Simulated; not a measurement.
# Ti2CO2 monolayer: heat capacity C_V against temperature, fitted and tested on a withheld row

System: Ti2CO2 monolayer, 1 C, 2 Ti and 2 O in the cell. Cell as run: a = 3.029, b = 3.029, c = 32.600 Å, angles 90.0, 90.0, 120.0°, 5 atoms. From the study “Ti2CO2 monolayer: phonons and vibrational spectra”.

Method: DFT PBE, scalar-relativistic, plane waves, PAW; PAW set soft_1. Settings shared by all rows: cutoff 420 eV, 20×20×1 k-mesh, 4×4×1 q-mesh, fixed occupations, PAW set soft 1. This run has no spin polarisation, although Ti can carry a moment. Values taken over the cell's volume include its vacuum. The program's warnings: metallic iterate, phonon interpolation lacks quadrupole term and symmetry narrowed by fft grid. Without the field, the optical modes at Γ span 126 to 748 cm⁻¹. In a sheet or slab the interpolated bending branch near Γ is rough, since the rotational sum rule isn't imposed. The starting cell was built on a prototype and not taken from a measurement. These are harmonic frequencies at zero temperature: anharmonic shifts, linewidths and thermal expansion are left out.

Harmonic thermodynamic functions per atom, from the density of states. Interpolated from a 4×4×1 q mesh.

The table, with one value held back:

| temperature (K) | heat capacity C_V (J/mol-atom/K) |
| --- | --- |
| 0 | 0.00 |
| 100 | 5.90 |
| 200 | 13.84 |
| 300 | 18.43 |
| 400 | 20.82 |
| 500 | 22.14 |
| 600 | ? |
| 700 | 23.43 |
| 800 | 23.76 |
| 900 | 24.00 |
| 1000 | 24.17 |

**Question.** What heat capacity C_V should the row at temperature = 600 K hold? Fit a suitable law to the other rows.

**Law.** At high temperature the harmonic heat capacity approaches 3R as C_V = 3R (1 − Θ²/20T²), a straight line in 1/T², with Θ the second-moment Debye temperature. Only rows above 0.85 × 3R are used. In symbols, C_V = c0 + c1 (10⁴/T²), with heat capacity C_V in J/mol-atom/K.

**Fit.** Least squares on 5 rows: the means are 0.0196758 for 10⁴/T² and 23.5 for the value; the sums about the means are Sxx = 5.7737e-4 and Sxy = -0.0388931. So c1 = Sxy/Sxx = -67.363 and c0 = 23.5 − c1 × 0.0196758 = 24.8254.

| temperature (K) | 10⁴/T² | computed | fit | computed − fit |
| --- | --- | --- | --- | --- |
| 500 | 0.04 | 22.14 | 22.131 | 0.009 |
| 700 | 0.020408 | 23.43 | 23.451 | -0.021 |
| 800 | 0.015625 | 23.76 | 23.773 | -0.013 |
| 900 | 0.012346 | 24.00 | 23.994 | 0.006 |
| 1000 | 0.01 | 24.17 | 24.152 | 0.018 |

The intercept, 24.83, stands against 3R = 24.94 J/(mol K). From the slope, Θ = √(−20 × 10⁴ c1 / c0) = 737 K. The 1/T⁴ term that the line leaves out flattens the slope, so this Θ is somewhat low.

**Prediction.** At temperature = 600 K, 10⁴/T² = 0.027778, so the law predicts 22.954 J/mol-atom/K. The computed value is 22.93 J/mol-atom/K, 0.024 below the prediction (0.1 % of it). The row lies between fitted rows, so this is an interpolation. The miss is 1.7 times the rms residual of the fit, 0.014.

Measured cost: 33 min on 4 threads of Arm Neoverse V1, shared host (DFPT phonons, PBE, Ti2CO2, 5 atoms, k-mesh 20×20×1, cutoff 420 eV, q-mesh 4×4×1).

[Hosts, paths, dates, database ids (printed as entryN), source tags and the programs' standing remarks are cut or masked in the printed files.]
